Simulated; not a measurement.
# Simulated STM of Pd(111)-(√3×√3)R30°-F, hcp site, part 2 of 2

Wanted: filled- and empty-state images of Pd(111)-(√3×√3)R30°-F, hcp site.

Plane-wave DFT, LDA, built-in PAW (the session's first sound run).

So far, work function, upper face (eV): step 2 (relaxing the slab) 6.77; step 3 (band densities for the images) 6.78.

**4. Another functional: hamiltonian.xc = "pbe"**

This step: plane-wave DFT, PBE, built-in PAW; Tersoff-Hamann images, but for the change named below.

The geometry is kept and the functional is PBE; other changes against the main runs: but for the change named below files.

Input file input.yaml:

```yaml
crystal:
  lattice:
    - [4.7642575497, 0.0, 0.0]
    - [2.3821287749, 4.1259680682, 0.0]
    - [0.0, 0.0, 24.9514516457]
  atoms:
    - { symbol: Pd, position: [-1.7e-09, 0.0, 0.3406615423] }
    - { symbol: Pd, position: [0.333333335, 0.3333333317, 0.3406615423] }
    - { symbol: Pd, position: [0.6666666667, 0.6666666683, 0.3406615423] }
    - { symbol: Pd, position: [0.0, 0.6666666667, 0.4306720386] }
    - { symbol: Pd, position: [0.3333333333, 0.0, 0.4306720386] }
    - { symbol: Pd, position: [0.6666666667, 0.3333333333, 0.4306720386] }
    - { symbol: Pd, position: [0.0, 0.3333333333, 0.5178894725] }
    - { symbol: Pd, position: [0.3333333333, 0.6666666667, 0.5178894725] }
    - { symbol: Pd, position: [0.6666666667, 0.0, 0.5168366379] }
    - { symbol: Pd, position: [0.0015582716, 0.0, 0.6051299469] }
    - { symbol: Pd, position: [0.3317750617, 0.334891605, 0.6051299469] }
    - { symbol: Pd, position: [0.6666666667, 0.665108395, 0.6051299469] }
    - { symbol: F, position: [0.6666666667, 1.0, 0.6664897199] }
kpoints:
  mp_grid: { grid: [18, 18, 1] }
hamiltonian:
  xc: pbe
scf:
  occupations: { method: fermi_dirac, width: 0.05 }
  convergence: { dr2_threshold: 1.0e-09 }
  n_extra_bands: 26
efield:
  axis: 3
  dipole_correction: true
  ramp_position: 0.97
  ramp_width: 0.06
output:
  band_densities: [{ e_range: [-1.0, 0] }, { e_range: [0, 1.0] }]
  write_potential: true
  write_density: true
  volumetric_format: npy
basis:
  ecutwfc: "600 eV"
```

On the command line:

```bash
> dft run input.yaml --threads 4 --pin off --max-ram 12288MiB --backend cpu --events-out ev --progress --plain --runs-dir out
```

Run time: 3.3 min. Hardware: 4 threads of Arm Neoverse V2, shared host; peak memory 5.3 GiB; 13 min of CPU time.

Numbers from this step:

```yaml
energy_at_zero_smearing: -84478.0515 eV
work_function_upper_face: 6.397 eV
work_function_lower_face: 5.240 eV
dipole_along_the_normal: -0.1257 e·Å
decay_constant_at_minus_1_v: 1.456 Å⁻¹
decay_constant_at_plus_1_v: 1.331 Å⁻¹
step_between_the_vacuum_levels: 1.157 eV
```

Tip height over the top atom over a1 and a2. Constant current at the density 3.474e-06 e/Å^3, sample bias -1 V.

Ten even steps from '_' (2.67 Å) to '@' (3.31 Å):
```
++--::......::==++**%%%%@@@@@@@@@@%%##**
++==::......::--==++##%%%%@@@@@@@@%%##**
++==--....__..::--==**##%%%%@@@@%%%%##**
++==--....____..::--==**####%%%%%%%%##**
++==--....______..::--==++**########****
==--::....________..::--==++++********++
==--::....__________..::::--====++++++==
--::::....____________....::------====--
::::......____________........::::::::::
........................................
____........::::::::::::::......________
______....::------====----::::....______
______..::::--====++++++====--::....____
______..::--==++++********++==--::....__
______..::--==++**########****++==--....
..____..::--==**####%%%%%%%%##**++==--..
....__..::--==**##%%%%@@@@%%%%##**++==--
::......::--==++##%%%%@@@@@@@@%%##**++==
--::......::==++**%%%%@@@@@@@@@@%%##**++
==--::....::--==**##%%@@@@@@@@@@@@%%##++
```
Columns: a1 from 0 to 0.95; rows upwards: a2 from 0 to 0.95.

Tip height over the top atom over a1 and a2. Constant current at the density 4.506e-06 e/Å^3, sample bias +1 V.

Ten even steps from '_' (2.78 Å) to '@' (3.26 Å):
```
==--::......::--++**##%%@@@@@@@@@@%%##**
++--::........::==++**##%%@@@@@@@@%%##**
++==::..____....--==++**##%%%%@@%%%%##**
++==::..______..::--==++**##%%%%%%####**
++==::..________..::--==++****######****
==--::..__________..::----==++******++++
----::..____________....::--============
--::::..______________....::::----------
::........______________......::::::::::
........................................
______......::::::::::::........________
______....::::------------::::..________
______....::--============----::..______
______..::----==++******++++==--::..____
______..::--==++****######****++==::..__
______..::--==++**##%%%%%%####**++==::..
..____....--==++**##%%%%@@%%%%##**++==::
::........::==++**##%%@@@@@@@@%%##**++--
--::......::--++**##%%@@@@@@@@@@%%##**==
==::......::--==**##%%@@@@@@@@@@%%%%**++
```
Columns: a1 from 0 to 0.95; rows upwards: a2 from 0 to 0.95.

The work function comes to 6.40 eV, -0.39 eV from the first level.

**5. Another functional: hamiltonian.xc = "rpbe"**

This step: plane-wave DFT, RPBE, built-in PAW; Tersoff-Hamann images, but for the change named below.

The geometry is kept and the functional is RPBE; other changes against the main runs: but for the change named below files.

input.yaml: that of step 4 with these lines changed.

```diff
@@ -22,3 +22,3 @@
 hamiltonian:
-  xc: pbe
+  xc: rpbe
 scf:
```

The job ended after 3.3 min (4 threads; peak memory 5.3 GiB; 13 min of CPU time).

This step gave:

| Item | Value |
| --- | --- |
| energy at zero smearing | -84572.9952 eV |
| work function, upper face | 6.238 eV |
| work function, lower face | 5.049 eV |
| dipole along the normal | -0.1292 e·Å |
| decay constant at -1 V | 1.438 Å⁻¹ |
| decay constant at +1 V | 1.312 Å⁻¹ |
| step between the vacuum levels | 1.189 eV |

Tip height over the top atom over a1 and a2. Constant current at the density 3.984e-06 e/Å^3, sample bias -1 V.

Values in Å, 12 rows by 16 columns, each cell a mean:
```
2.99 2.89 2.80 2.76 2.78 2.86 2.97 3.07 3.18 3.24 3.28 3.30 3.29 3.25 3.19 3.11
3.02 2.92 2.82 2.75 2.73 2.78 2.86 2.97 3.08 3.16 3.21 3.25 3.25 3.23 3.19 3.12
3.01 2.92 2.83 2.75 2.70 2.71 2.76 2.84 2.95 3.04 3.10 3.15 3.18 3.17 3.15 3.10
2.96 2.89 2.82 2.75 2.69 2.67 2.69 2.73 2.81 2.88 2.95 3.00 3.05 3.06 3.05 3.02
2.88 2.84 2.79 2.75 2.71 2.69 2.69 2.70 2.74 2.78 2.82 2.87 2.91 2.93 2.93 2.92
2.79 2.78 2.77 2.76 2.75 2.75 2.75 2.75 2.75 2.76 2.76 2.77 2.79 2.80 2.80 2.80
2.71 2.72 2.75 2.78 2.82 2.85 2.87 2.88 2.87 2.85 2.82 2.79 2.75 2.73 2.71 2.71
2.68 2.70 2.74 2.80 2.87 2.93 2.98 3.00 3.01 2.99 2.96 2.91 2.84 2.77 2.72 2.69
2.69 2.69 2.74 2.81 2.91 2.99 3.06 3.10 3.13 3.12 3.10 3.05 2.97 2.89 2.80 2.73
2.75 2.72 2.74 2.81 2.92 3.02 3.10 3.17 3.22 3.23 3.22 3.19 3.12 3.04 2.94 2.84
2.84 2.77 2.75 2.79 2.89 3.00 3.10 3.18 3.25 3.28 3.28 3.27 3.22 3.15 3.06 2.95
2.92 2.83 2.77 2.77 2.85 2.95 3.06 3.15 3.24 3.29 3.31 3.31 3.28 3.22 3.14 3.05
```
Columns: a1 from 0 to 0.95; rows upwards: a2 from 0 to 0.95.

Tip height over the top atom over a1 and a2. Constant current at the density 5.191e-06 e/Å^3, sample bias +1 V.

Ten even steps from '0' (2.78 Å) to '9' (3.26 Å):
```
43211123567899999876
53211112456789999876
54210012345678898876
54210001234567888776
54210000123456677766
43210000012344566655
33210000001123444544
32210000000112233333
21111000000011122222
11111111111111111111
00011122222211110000
00011223333332210000
00011234445443321000
00012344566655432100
00012345667776654210
00012345678887765421
10012345678898876542
21111245678999987653
32111235678999998764
42111234678999998865
```
Columns: a1 from 0 to 0.95; rows upwards: a2 from 0 to 0.95.

The work function comes to 6.24 eV, -0.55 eV from the first level.

**6. The same run with other settings**

This step: plane-wave DFT, LDA, built-in PAW; Tersoff-Hamann images.

A run with a changed input: it repeats the earlier run that gave the images with kpoints.mp_grid.grid from [18, 18, 1] to [4, 4, 1]; its output block differs too.

input.yaml: that of step 5 with these lines changed.

```diff
@@ -20,5 +20,5 @@
 kpoints:
-  mp_grid: { grid: [18, 18, 1] }
+  mp_grid: { grid: [4, 4, 1] }
 hamiltonian:
-  xc: rpbe
+  xc: lda
 scf:
```

Elapsed: 25 s, on 4 threads; peak memory 1.9 GiB.

| quantity | this run | earlier run | difference |
| --- | --- | --- | --- |
| work function, upper face (eV) | 6.780 | 6.784 | -0.0042 |
| work function, lower face (eV) | 5.629 | 5.661 | -0.033 |
| dipole along the normal (e·Å) | -0.1251 | -0.1220 | -0.0031 |
| decay constant at -1 V (Å⁻¹) | 1.509 | 1.498 | 0.011 |
| corrugation at -1 V, setpoint from 3 Å (Å) | 0.7005 | 0.6363 | 0.064 |
| decay constant at +1 V (Å⁻¹) | 1.348 | 1.363 | -0.016 |
| corrugation at +1 V, setpoint from 3 Å (Å) | 0.4193 | 0.4543 | -0.035 |

What moves beyond 0.01 in its unit (for the dipole 0.5 % and 5e-5 e·Å, for corrugations under 0.1 Å a tenth of their size): corrugation at -1 V, setpoint from 3 Å (+0.0642 Å), dipole along the normal (-0.0031 e·Å), corrugation at +1 V, setpoint from 3 Å (-0.035 Å), work function, lower face (-0.0327 eV) and decay constant at +1 V (-0.0158 Å⁻¹), among others.

The change shows in the results, which are not taken further.

**7. Varying the input: scf.mixing.preconditioner = "ldos"**

Another changed input: it repeats the earlier run that gave the images with scf.mixing.preconditioner to ldos; its output block differs too.

input.yaml: that of step 6 with these lines changed.

```diff
@@ -20,3 +20,3 @@
 kpoints:
-  mp_grid: { grid: [4, 4, 1] }
+  mp_grid: { grid: [18, 18, 1] }
 hamiltonian:
@@ -27,2 +27,3 @@
   n_extra_bands: 26
+  mixing: { preconditioner: ldos }
 efield:
```

The job ended after 3.6 min (4 threads; peak memory 5.3 GiB; 14 min of CPU time).

Numbers from this step:

| Property | Result |
| --- | --- |
| energy at zero smearing | -82923.1441 eV |
| work function, upper face | 6.784 eV |
| work function, lower face | 5.661 eV |
| dipole along the normal | -0.1220 e·Å |
| decay constant at -1 V | 1.498 Å⁻¹ |
| decay constant at +1 V | 1.364 Å⁻¹ |
| step between the vacuum levels | 1.123 eV |

Tip height over the top atom over a1 and a2. Constant current at the density 2.842e-06 e/Å^3, sample bias -1 V.

Ten even steps from '_' (2.68 Å) to '@' (3.31 Å):
```
++--::......::==++**##%%@@@@@@@@@@%%##**
++==::........--==++##%%%%@@@@@@@@%%##**
++==--....__..::--==**##%%%%@@@@%%%%##**
++==--....____..::--==****##%%%%%%%%##**
++==--..________..::--==++**########****
==--::..__________..::--==++++********++
==--::..____________..::::--====++++++==
--::::....____________....::------------
::::......____________........::::::::::
........................................
____........::::::::::::::......________
______....::--------------::::....______
______..::::--====++++++====--::..______
______..::--==++++********++==--::..____
______..::--==++**########****++==--..__
..____..::--==****##%%%%%%%%##**++==--..
....__..::--==**##%%%%@@@@%%%%##**++==--
::........--==++##%%%%@@@@@@@@%%##**++==
--::......::==++**##%%@@@@@@@@@@%%##**++
==--......::--==**##%%@@@@@@@@@@@@%%##++
```
Columns: a1 from 0 to 0.95; rows upwards: a2 from 0 to 0.95.

Tip height over the top atom over a1 and a2. Constant current at the density 3.711e-06 e/Å^3, sample bias +1 V.

Ten even steps from '_' (2.79 Å) to '@' (3.25 Å):
```
==--::......::--++**##%%@@@@@@@@@@%%##**
++--::..__....::==++**##%%@@@@@@@@%%##**
++--::..____....--==++**##%%%%@@%%%%##**
++==::..______..::--==++**####%%%%####**
++--::..________..::--==++****######**++
==--::..__________....::--==++++****++++
----::..____________....::--============
--::....______________....::::----------
::........______________........::::::::
........................................
______........::::::::::........________
______....::::------------::....________
______....::--============----::..______
______....::--==++++****++++==--::..____
______..::--==++****######**++++--::..__
______..::--==++**####%%%%####**++==::..
..____....--==++**##%%%%@@%%%%##**++--::
::..__....::==++**##%%@@@@@@@@%%##**++--
--::......::--++**##%%@@@@@@@@@@%%##**==
==::........--==++##%%@@@@@@@@@@%%%%**++
```
Columns: a1 from 0 to 0.95; rows upwards: a2 from 0 to 0.95.

| quantity | this run | earlier run | difference |
| --- | --- | --- | --- |
| work function, upper face (eV) | 6.784 | 6.784 | -4.4e-12 |
| work function, lower face (eV) | 5.661 | 5.661 | 1.1e-12 |
| dipole along the normal (e·Å) | -0.1220 | -0.1220 | 5.8e-13 |
| decay constant at -1 V (Å⁻¹) | 1.498 | 1.498 | 1.3e-10 |
| corrugation at -1 V, setpoint from 3 Å (Å) | 0.6363 | 0.6363 | 2.2e-11 |
| decay constant at +1 V (Å⁻¹) | 1.364 | 1.363 | 5.5e-4 |
| corrugation at +1 V, setpoint from 3 Å (Å) | 0.4541 | 0.4543 | -1.9e-4 |

Nothing in the table moves by 0.01 in its unit (for the dipole 0.5 % and 5e-5 e·Å).

**8. Summary of results**

```yaml
work_function: 6.78 eV
filled_states_sample_bias_minus_0p3_v_setpoint_the_mean_density_at_3_a: corrugation 0.87 Å, highest over F
filled_states_sample_bias_minus_0p3_v_setpoint_the_mean_density_at_4p5_a: corrugation 0.51 Å, highest over F
filled_states_sample_bias_minus_1_v_setpoint_the_mean_density_at_3_a: corrugation 0.64 Å, highest over F
filled_states_sample_bias_minus_1_v_setpoint_the_mean_density_at_4p5_a: corrugation 0.38 Å, highest over F
filled_states_sample_bias_minus_2_v_setpoint_the_mean_density_at_3_a: corrugation 0.55 Å, highest over F
filled_states_sample_bias_minus_2_v_setpoint_the_mean_density_at_4p5_a: corrugation 0.35 Å, highest over F
empty_states_sample_bias_plus_0p3_v_setpoint_the_mean_density_at_3_a: corrugation 0.50 Å, highest over F
empty_states_sample_bias_plus_0p3_v_setpoint_the_mean_density_at_4p5_a: corrugation 0.25 Å, highest over F
empty_states_sample_bias_plus_1_v_setpoint_the_mean_density_at_3_a: corrugation 0.45 Å, highest over F
empty_states_sample_bias_plus_1_v_setpoint_the_mean_density_at_4p5_a: corrugation 0.25 Å, highest over F
empty_states_sample_bias_plus_2_v_setpoint_the_mean_density_at_3_a: corrugation 0.31 Å, highest over F
empty_states_sample_bias_plus_2_v_setpoint_the_mean_density_at_4p5_a: corrugation 0.16 Å, highest over F
```

The bright spots lie over F in the filled states and over F in the empty states, with corrugations from 0.16 to 0.87 Å. Between 3 and 5 Å the density falls as exp(−2κz) with κ from 1.28 to 1.53 Å⁻¹, so the current drops by a factor of 13 to 21 per ångström. The Tersoff-Hamann model takes an s-wave tip and leaves out forces between tip and sample. The in-plane cell was held at the value typed in, not relaxed. Spin-orbit coupling is left out, which matters for the bands of elements this heavy.

[Logs are printed without paths, hosts, clocks, repeated set-up lines and the standing remarks that a program may print on its own settings, such as how far it seeks lower states.]

[Hosts, paths, dates, database ids (printed as entryN), source tags and the programs' standing remarks are cut or masked in the printed files.]
